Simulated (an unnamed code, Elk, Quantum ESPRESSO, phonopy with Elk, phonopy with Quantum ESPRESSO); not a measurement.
# CsH (F-43m): modes at Γ in several programs

Is this structure of CsH (F-43m) stable at the zone centre, and do the programs agree?

Program: the unnamed code. Level of theory: DFT LDA, scalar-relativistic, plane waves, PAW (first level). Results are calculated unless marked as measured.

The structure was built from a prototype and need not be the compound's stable phase.

## (1) The structure

It takes space group F-43m (No. 216, cubic). Conventional cell: a = 6.664 Å, b = 6.664 Å, c = 6.664 Å, α = 90.00°, β = 90.00°, γ = 90.00°. Cs has 4 H at 2.89 Å nearest. H has 4 Cs at 2.89 Å nearest. Farther neighbours are not listed.

Structure file:

```cif
data_structure
_symmetry_space_group_name_H-M 'P 1'
_symmetry_Int_Tables_number 1
_cell_length_a 4.7125
_cell_length_b 4.7125
_cell_length_c 4.7125
_cell_angle_alpha 60.000
_cell_angle_beta 60.000
_cell_angle_gamma 60.000
_cell_volume 74.00
loop_
_atom_site_label
_atom_site_type_symbol
_atom_site_fract_x
_atom_site_fract_y
_atom_site_fract_z
_atom_site_occupancy
Cs1 Cs 0.00000 0.00000 0.00000 1
H2 H 0.25000 0.25000 0.25000 1
```

## (2) A first look

A cheap run with smearing and empty bands tells whether the crystal has a gap, which sets the smearing width and the k meshes later on.

Input file input.yaml:

```yaml
crystal:
  lattice:
    - [0.0, 3.33223, 3.33223]
    - [3.33223, 0.0, 3.33223]
    - [3.33223, 3.33223, 0.0]
  atoms:
    - { symbol: Cs, position: [0.0, 0.0, 0.0] }
    - { symbol: H, position: [0.25, 0.25, 0.25] }
kpoints:
  mp_grid: { grid: [6, 6, 6] }
hamiltonian:
  xc: lda
scf:
  occupations: { method: gaussian, width: 0.1 }
output:
  forces: true
  stress: true
  eigenvalues: true
```

The run is started by

```
> dft run input.yaml --threads 2 --pin off --max-ram 5120MiB --backend cpu --events-out ev --progress --plain --runs-dir out
```

Numbers of over 12 decimals in the logs are rounded to 6 here.

What it wrote:

```text
Engine: dft, x86_64-unknown-linux-gnu
Pseudopotentials: kind: paw
Pseudopotential: Cs, paw, valence charge 9, recommended cutoff 420 eV (normal), Cs.paw
Pseudopotential: H, paw, valence charge 1, recommended cutoff 420 eV (normal), H.paw
Functional definition: SPW92
  exchange = slater_x
  correlation = pw_c
Crystal: 2 atoms, lattice volume = 74.001 Å³
Basis set: ecut = 420 eV, 1459 PW (Γ)
Bands: 9, of which v1, the nominal top of the filled ones, is band 5 counted from 1 (4 counted from 0)
Symmetry: 24 space group operations
Space group: F-43m (ITA 216), of the structure as read, at distance tolerance 4.2e-5 Å
k-points: 16 of 216 (time reversal used)
Non-local potential: Cs, projectors of the file, l = 0: 3, l = 1: 2, l = 2: 2, l = 3: 2
Non-local potential: H, projectors of the file, l = 0: 2, l = 1: 1
PAW form: soft (Blöchl's): semilocal exchange-correlation on the pseudo side does not see the compensation charge
[...]
E_ewald      = -421.754241
  E_core_change = 0.270556  (= ΣΔE_core)
  E_smearing   = -0.000000  (= −TS)
  E_closure    = 0.000000  (closes the sum)
  Σ components = -5520.712190   (vs F -5520.712190, Δ=0.00e0)
--- Forces (eV/Å), atoms counted from 1 ---
  atom   1  Cs    -0.00000000     0.00000000    -0.00000000
  atom   2  H     -0.00000000     0.00000000     0.00000000
  max |Σ_I F_I| component: 1.12e-16 eV/Å
--- Stress (GPa, compression-positive) ---
        0.085488      -0.000000      -0.000000
        0.000000       0.085488       0.000000
        0.000000       0.000000       0.085488
  P = ⅓ Tr σ = 0.0855 GPa (0.855 kbar)
--- Band table (eV; the first three rows and the last of 16) ---
  k-point 0: bands = ["-19.0459", "-5.5661", "-5.5661", "-5.5661", "0.6633", "6.1407", "7.0277", "7.0277", "7.0277"]
  k-point 1: bands = ["-19.0337", "-5.7456", "-5.5852", "-5.5852", "0.9822", "5.3699", "7.1963", "7.1963", "8.1734"]
  k-point 2: bands = ["-19.0091", "-6.0667", "-5.6227", "-5.6227", "1.4727", "5.2452", "7.0925", "7.0925", "8.4688"]
  k-point 15: bands = ["-18.9804", "-6.1015", "-5.8770", "-5.7815", "2.0194", "4.9564", "6.1551", "7.6723", "10.0354"]
[key lines of the parts left out:]
SCF converged after 6 iterations
Free energy (F): -5520.712190 eV
Fermi energy:    3.238574 eV
```

Wall time 1.3 s (2 threads of Intel Xeon 6975P-C (Granite Rapids), shared host); peak memory 0.46 GiB.

Numbers from this step:

```
pressure          : 0.08549 GPa
gap on the k-mesh : 2.433 eV
volume per atom   : 37.00 Å³
```

A gap of 2.4 eV opens on this mesh, so the crystal is taken as an insulator; the start stands at 0.085 GPa.

## (3) Relaxing the cell and atoms

Harmonic phonons need atoms free of forces, and the cell at zero pressure is wanted, so the reference level first brings cell and atoms to rest.

input.yaml, the sections that differ from step 2:

```yaml
scf:
  occupations: { method: gaussian, width: 0.02 }
relax:
  adjacent_minimum: "off"
  f_tol: 0.005
  max_steps: 80
  cell: { stress_tol: 0.05 }
# crystal, kpoints, hamiltonian, output: as in step 2
```

What it wrote:

```text
[...]
Crystal: 2 atoms, lattice volume = 74.001 Å³
Basis set: ecut = 420 eV, 1459 PW (Γ)
Bands: 9, of which v1, the nominal top of the filled ones, is band 5 counted from 1 (4 counted from 0)
Symmetry: 24 space group operations
[...]
k-points: 16 of 216 (time reversal used)
[...]
SCF iter   1: F=—  HF=-5520.727249 eV  |F-HF|=—  |Δ(HF+E_count)|=         —  Δρ=6.91e-3  dr2=4.13e-2  ethr=1.77e-3  ⟨swp⟩=6.1  Hψ=1213  notcnv=0
[...]
SCF iter   6: F=-5520.712190 eV  HF=-5520.712190 eV  |F-HF|=1.88e-10  |Δ(HF+E_count)|=   1.48e-8  Δρ=7.84e-7  dr2=3.54e-10  ethr=1.43e-10  ⟨swp⟩=2.1  Hψ=464  notcnv=0
SCF 1 converged in 6 iterations: F = -5520.712190 eV  dr2 = 3.54e-10
[...]
relax step   1: F+E_penalty+E_count = -5520.71219025 eV  Δ(F+E_penalty+E_count) = +0.000e0 eV  max|allowed force component| = 4.532e-17 eV/Å  Δτ_max = 0.0000 Å  P = +0.085 GPa  Ω = 74.001 Å³  (6 SCF iters, dr2 threshold 1.00e-7 eV, accepted)
[...]
relax step   2: F+E_penalty+E_count = -5520.71228983 eV  Δ(F+E_penalty+E_count) = -9.958e-5 eV  max|allowed force component| = 5.148e-17 eV/Å  Δτ_max = 0.0000 Å  P = +0.046 GPa  Ω = 74.358 Å³  energy of the carried Pulay correction = -4.659e-5 eV  (4 SCF iters, dr2 threshold 1.83e-8 eV, accepted)
[...]
relax step   3: F+E_penalty+E_count = -5520.71233563 eV  Δ(F+E_penalty+E_count) = -4.580e-5 eV  max|allowed force component| = 5.260e-17 eV/Å  Δτ_max = 0.0000 Å  P = +0.046 GPa  Ω = 74.358 Å³  stress off target by 4.63e-2 GPa  SCF on the basis re-selected at this cell (its energy is not comparable with the rows above)  (4 SCF iters)
basis re-selected at this cell: Δ(F+E_penalty+E_count) = -4.580e-5 eV, ΔP = +0.001 GPa vs the last step (what re-selecting the basis moved, of the pressure what is left beyond the Pulay correction that the steps carried, after the strain that the cell walked since its last selection, with what the two solves' SCF thresholds leave and, on support functions, any second-order correction that the steps lacked; it is no m [...]
SCF converged after 4 iterations
Free energy (F): -5520.712336 eV
[...]
Internal energy: -5520.712336 eV  (E = F + TS)
E sigma→0 (E₀):  -5520.712336 eV
Fermi energy:    3.208740 eV
[...]
--- Stress (GPa, compression-positive) ---
        0.046256      -0.000000      -0.000000
       -0.000000       0.046256       0.000000
       -0.000000       0.000000       0.046256
  P = ⅓ Tr σ = 0.0463 GPa (0.463 kbar)
--- Band table (eV; the first three rows and the last of 16) ---
[...]
--- Relaxed structure (2 steps of the walk, 2 accepted, 1 SCFs on fresh bases) ---
  F+E_penalty+E_count = -5520.71233563 eV   max|allowed force component| = 5.260e-17 eV/Å   (the final SCF, on the basis selected at the relaxed cell)
  cell:  # Å, volume = 74.3579 Å³
    - [0, 3.337586, 3.337586]
    - [3.337586, 0, 3.337586]
    - [3.337586, 3.337586, 0]
  atoms:
    - { symbol: Cs, position: [0, 0, 0] }
    - { symbol: H, position: [0.25, 0.25, 0.25] }
```

Wall time 1.7 s (2 threads); peak memory 0.49 GiB.

Step by step:

```
step  energy less that of the first step (eV)  largest force component (eV/Å)  pressure (GPa)  volume (Å³)
   1                                   0.0000                          0.0000            0.09        74.00
   2                                  -0.0001                          0.0000            0.05        74.36
  3*                                  -0.0001                          0.0000            0.05        74.36
```

Relaxation steps marked * repeat the geometry before them on a plane-wave basis chosen anew for their cell, so energy and pressure can jump there.

The run keeps the 24 symmetry operations that it works with, so distortions that break them were not tested.

```
conventional cell, symmetrised  before  after  change
                         a (Å)   6.664  6.675  +0.2 %
                         b (Å)   6.664  6.675  +0.2 %
                         c (Å)   6.664  6.675  +0.2 %
              volume (Å³/atom)   37.00  37.18  +0.5 %
```

Final coordinates:

```xyz
2
Lattice="0.0000 3.3376 3.3376 3.3376 0.0000 3.3376 3.3376 3.3376 0.0000" Properties=species:S:1:pos:R:3 pbc="T T T"
Cs    0.0000    0.0000    0.0000
H     1.6688    1.6688    1.6688
```

Numbers from this step:

- pressure: 0.04626 GPa
- gap on the k-mesh: 2.438 eV
- volume per atom: 37.18 Å³

## (4) Tight relaxation

Linear response wants forces and stress near zero, so the relaxation is tightened. Mesh or smearing change with it, which can move the cell a little.

input.yaml, the sections that differ from step 3:

```yaml
crystal:
  lattice:
    - [0.0, 3.3375858083, 3.3375858083]
    - [3.3375858083, 0.0, 3.3375858083]
    - [3.3375858083, 3.3375858083, 0.0]
  atoms:
    - { symbol: Cs, position: [0.0, 0.0, 0.0] }
    - { symbol: H, position: [0.25, 0.25, 0.25] }
scf:
  occupations: { method: fixed }
relax:
  adjacent_minimum: "off"
  f_tol: 0.001
  max_steps: 60
  cell: { stress_tol: 0.01 }
# kpoints, hamiltonian, output: as in step 3
```

What it wrote:

```text
[...]
Crystal: 2 atoms, lattice volume = 74.358 Å³
Basis set: ecut = 420 eV, 1459 PW (Γ)
Bands: 9, of which v1, the nominal top of the filled ones, is band 5 counted from 1 (4 counted from 0)
Symmetry: 24 space group operations
[...]
k-points: 16 of 216 (time reversal used)
[...]
SCF iter   1: F=—  HF=-5520.727374 eV  |F-HF|=—  |Δ(HF+E_count)|=         —  Δρ=6.89e-3  dr2=4.12e-2  ethr=1.77e-3  ⟨swp⟩=4.2  Hψ=919  notcnv=0  defer=26
[...]
SCF iter   6: F=-5520.712336 eV  HF=-5520.712336 eV  |F-HF|=2.75e-10  |Δ(HF+E_count)|=   1.14e-8  Δρ=8.56e-7  dr2=4.25e-10  ethr=1.47e-10  ⟨swp⟩=4.9  Hψ=910  notcnv=0
SCF 1 converged in 6 iterations: F = -5520.712336 eV  dr2 = 4.25e-10
[...]
relax step   1: F+E_penalty+E_count = -5520.71233563 eV  Δ(F+E_penalty+E_count) = +0.000e0 eV  max|allowed force component| = 3.628e-17 eV/Å  Δτ_max = 0.0000 Å  P = +0.046 GPa  Ω = 74.358 Å³  (6 SCF iters, dr2 threshold 1.00e-7 eV, accepted)
[...]
relax step   2: F+E_penalty+E_count = -5520.71235356 eV  Δ(F+E_penalty+E_count) = -1.793e-5 eV  max|allowed force component| = 5.023e-17 eV/Å  Δτ_max = 0.0000 Å  P = +0.025 GPa  Ω = 74.552 Å³  energy of the carried Pulay correction = -2.526e-5 eV  (4 SCF iters, dr2 threshold 5.35e-9 eV, accepted)
[...]
relax step   4: F+E_penalty+E_count = -5520.71239539 eV  Δ(F+E_penalty+E_count) = -5.354e-5 eV  max|allowed force component| = 5.376e-17 eV/Å  Δτ_max = 0.0000 Å  P = +0.001 GPa  Ω = 74.781 Å³  stress off target by 8.44e-4 GPa  SCF on the basis re-selected at this cell (its energy is not comparable with the rows above)  (4 SCF iters)
[...]
SCF converged after 4 iterations
Free energy (F): -5520.712395 eV
[...]
Internal energy: -5520.712395 eV  (E = F + TS)
E sigma→0 (E₀):  -5520.712395 eV
Fermi energy:    1.954524 eV
[...]
--- Stress (GPa, compression-positive) ---
        0.000844      -0.000000      -0.000000
       -0.000000       0.000844       0.000000
       -0.000000       0.000000       0.000844
  P = ⅓ Tr σ = 0.0008 GPa (0.008 kbar)
--- Band table (eV; the first three rows and the last of 16) ---
[...]
--- Relaxed structure (3 steps of the walk, 3 accepted, 1 SCFs on fresh bases) ---
[...]
cell:  # Å, volume = 74.7811 Å³
    - [0, 3.343905, 3.343905]
    - [3.343905, 0, 3.343905]
    - [3.343905, 3.343905, 0]
  atoms:
    - { symbol: Cs, position: [0, 0, 0] }
    - { symbol: H, position: [0.25, 0.25, 0.25] }
```

The job ended after 2.1 s (2 threads; peak memory 0.49 GiB; 3.9 s of CPU time).

Step by step:

```
step  energy less that of the first step (eV)  largest force component (eV/Å)  pressure (GPa)  volume (Å³)
   1                                   0.0000                          0.0000            0.05        74.36
   2                                   0.0000                          0.0000            0.02        74.55
   3                                   0.0000                          0.0000            0.00        74.78
  4*                                  -0.0001                          0.0000            0.00        74.78
```

Relaxation steps marked * repeat the geometry before them on a plane-wave basis chosen anew for their cell, so energy and pressure can jump there.

Forces are held to the 24 operations that the run works with; a distortion that breaks them can't arise in this run.

```
conventional cell, symmetrised  before  after  change
                         a (Å)   6.675  6.688  +0.2 %
                         b (Å)   6.675  6.688  +0.2 %
                         c (Å)   6.675  6.688  +0.2 %
              volume (Å³/atom)   37.18  37.39  +0.6 %
```

Final coordinates:

```cif
data_structure
_symmetry_space_group_name_H-M 'P 1'
_symmetry_Int_Tables_number 1
_cell_length_a 4.7290
_cell_length_b 4.7290
_cell_length_c 4.7290
_cell_angle_alpha 60.000
_cell_angle_beta 60.000
_cell_angle_gamma 60.000
_cell_volume 74.78
loop_
_atom_site_label
_atom_site_type_symbol
_atom_site_fract_x
_atom_site_fract_y
_atom_site_fract_z
_atom_site_occupancy
Cs1 Cs 0.00000 0.00000 0.00000 1
H2 H 0.25000 0.25000 0.25000 1
```

Worked out from the results:

* pressure: 8.44e-4 GPa
* gap on the k-mesh: 2.445 eV
* volume per atom: 37.39 Å³

The pressure is down to 8.4e-4 GPa, small enough for phonons.

## (5) Reference phonons by linear response

Linear response needs no supercell and no finite shift, so it serves as the reference. The response to a field is asked too, for the Born charges and infrared strengths.

input.yaml, the sections that differ from step 4:

```yaml
crystal:
  lattice:
    - [0.0, 3.343904669, 3.343904669]
    - [3.343904669, 0.0, 3.343904669]
    - [3.343904669, 3.343904669, 0.0]
  atoms:
    - { symbol: Cs, position: [0.0, 0.0, 0.0] }
    - { symbol: H, position: [0.25, 0.25, 0.25] }
output:
  eigenvalues: true
phonons:
  method: dfpt
  dielectric: true
  rigid_motions: translations
# kpoints, hamiltonian, scf: as in step 4
# relax: removed
```

What it wrote:

```text
[...]
Crystal: 2 atoms, lattice volume = 74.781 Å³
Basis set: ecut = 420 eV, 1459 PW (Γ), exchange–correlation on 64×64×64 points (8 copies of the dense FFT grid, shifted against one another)
Bands: 9, of which v1, the nominal top of the filled ones, is band 5 counted from 1 (4 counted from 0)
Symmetry: 24 space group operations
k-points: 46 of 216 (irreducible under 4 space group operations, time reversal used)
[...]
SCF iter   1: F=—  HF=-5520.727429 eV  |F-HF|=—  |Δ(HF+E_count)|=         —  Δρ=6.86e-3  dr2=4.11e-2  ethr=1.77e-3  ⟨swp⟩=4.1  Hψ=2634  notcnv=0  defer=82
[...]
SCF iter   7: F=-5520.712395 eV  HF=-5520.712395 eV  |F-HF|=6.37e-12  |Δ(HF+E_count)|=  1.76e-10  Δρ=9.46e-8  dr2=4.77e-12  ethr=1.00e-12  ⟨swp⟩=8.2  Hψ=2757  notcnv=0
SCF 1 converged in 7 iterations: F = -5520.712395 eV  dr2 = 4.77e-12
[...]
NSCF: frozen V_eff on 2 k-points
DFPT response loops at Γ: preconditioner auto → none (the input reference at scf.mixing.eps_inf says where Resta's filter doesn't serve); β = 0.50; Broyden in place of MSR1
── the response to a field inside a basis, on 6×6×6 k-points: an SCF that follows is theirs, and a resumed run solves both again ──
Bands: 6, of which v1, the nominal top of the filled ones, is band 5 counted from 1 (4 counted from 0)
k-points: 28 of 216 (irreducible under 6 space group operations, time reversal used)
[...]
Eigensolver: Dense (28 Hₖ)
SCF iter   1: F=—  HF=-5520.712349 eV  |F-HF|=—  |Δ(HF+E_count)|=         —  Δρ=1.29e-4  dr2=2.09e-6  ethr=1.00e-1
[...]
SCF iter   3: F=-5520.712350 eV  HF=-5520.712350 eV  |F-HF|=6.97e-9  |Δ(HF+E_count)|=   4.41e-7  Δρ=5.84e-6  dr2=1.38e-8  ethr=4.83e-9
SCF 1 converged in 3 iterations: F = -5520.712350 eV  dr2 = 1.38e-8
[...]
SCF converged after 7 iterations
Free energy (F): -5520.712395 eV
[...]
Internal energy: -5520.712395 eV  (E = F + TS)
E sigma→0 (E₀):  -5520.712395 eV
Fermi energy:    1.954524 eV
[...]
--- Band table (eV; the first three rows and the last of 46) ---
[...]
--- Phonons (Γ-DFPT): 2 representative perturbations + reference, on 46 of 216 k-points (Σ response iterations 7) ---
  k mesh reduced under 4 symmetry operations, with k and −k counted as one. Each operation leaves every solved perturbation unchanged. A smaller set is not considered because the run solves the response to a homogeneous field
  ASR residual: 6.939e-5 → 0.000e0 eV/Å²; symmetrization residual: 2.256e-7 eV/Å²
  ASR residual per site (eV/Å²): 6.94e-5 7.74e-6
  Γ frequencies (cm⁻¹): 0.00 0.00 0.00 541.32 541.32 541.32
  ε∞ (high-frequency dielectric tensor):
        2.870001    -0.000000     0.000000
       -0.000000     2.870001    -0.000000
        0.000000    -0.000000     2.870001
  ε⁰ (static dielectric tensor: ions relaxed, cell fixed):
        5.065490    -0.000000     0.000000
       -0.000000     5.065490     0.000000
        0.000000     0.000000     5.065490
  ε⁰ − ε∞ (ionic part):
        2.195489     0.000000     0.000000
        0.000000     2.195489     0.000000
        0.000000     0.000000     2.195489
  softest optical mode at Γ: 541.32 cm⁻¹; the repairs (sum rule, projections) moved no ω² at Γ by more than (1.57 cm⁻¹)²
  Born effective charges Z* (e; rows j = field, columns β = displacement):
    site 0:
         0.98900   -0.00000    0.00000
         0.00000    0.98900    0.00000
        -0.00000   -0.00000    0.98900
    site 1:
        -0.98900    0.00000   -0.00000
        -0.00000   -0.98900   -0.00000
         0.00000    0.00000   -0.98900
  Z* charge neutrality: 2.257e-4 e pre-enforcement
  solved inside a basis spanned on kpoints, on 6×6×6 k-points, its susceptibility summed on 10×10×10: ε∞ is read to err by 5.8e-3, Z* by 9.5e-3 e (field_mesh: kpoints solves on kpoints); Z* is corrected for what the basis lacks
  optical modes at Γ without the LO–TO term, one row a degenerate level:
      ω (cm⁻¹)  modes    IR ((D/Å)²/amu)
        541.32      3            67.6705
  optical modes at Γ + LO–TO along q̂ = [1.0000, 0.0000, 0.0000]:
      ω (cm⁻¹)  modes    IR ((D/Å)²/amu)
        541.32      2            45.1137
        719.16      1            22.5568
  optical modes at Γ + LO–TO along q̂ = [0.0000, 1.0000, 0.0000]:
      ω (cm⁻¹)  modes    IR ((D/Å)²/amu)
        541.32      2            45.1137
        719.16      1            22.5568
  optical modes at Γ + LO–TO along q̂ = [0.0000, 0.0000, 1.0000]:
      ω (cm⁻¹)  modes    IR ((D/Å)²/amu)
        541.32      2            45.1137
        719.16      1            22.5568
```

It took 6.4 s on 2 threads; peak memory 0.62 GiB; 12 s of CPU time.

Numbers from this step:

| Property | Result |
| --- | --- |
| sum-rule residual before enforcement | 6.94e-5 eV/Å² |
| miss of the charge sum rule | 2.26e-4 e |
| estimated error of the dielectric tensor | 0.005824 |
| estimated error of the Born charges | 0.009515 e |
| highest optical zone-centre mode (no LO-TO term) | 541.3 cm⁻¹ |
| lowest optical zone-centre mode | 541.3 cm⁻¹ |
| mean high-frequency dielectric constant | 2.87 |
| largest Born charge in size (third of the trace) | 0.989 e |
| mean static dielectric constant | 5.066 |
| highest mode moved by the LO-TO term | 719.2 cm⁻¹ |

No LO-TO term; unit eigenvectors of the mass-weighted matrix. The modes at Γ (shares of kinetic energy by element, %):

```
mode  frequency (cm⁻¹)  symmetry  Cs %  H %
   1               0.0        T2    99    1
   2               0.0        T2    99    1
   3               0.0        T2    99    1
   4             541.3        T2     1   99
   5             541.3        T2     1   99
   6             541.3        T2     1   99
```

Displacements in mode 4 (541.3 cm⁻¹), the largest set to 1:
```
Cs1  0.00 -0.01  0.00
H2   0.00  1.00  0.00
```

Transverse modes. Infrared lines, with heights relative to the strongest:

```
position (cm⁻¹)  label  IR intensity ((D/Å)²/amu), degenerate modes summed, relative
            541     T2                                                           100
```

The lowest optical mode at Γ lies at 541 cm⁻¹.

(Part 1 of 2 ends here.)

[Host names and launcher messages were left out of these logs when they were recorded.]

[Logs are printed without paths, hosts, clocks, repeated set-up lines and the standing remarks that a program may print on its own settings, such as how far it seeks lower states.]

[Hosts, paths, dates, database ids (printed as entryN), source tags and the programs' standing remarks are cut or masked in the printed files.]

[This study's Quantum ESPRESSO runs used version 7.5.]
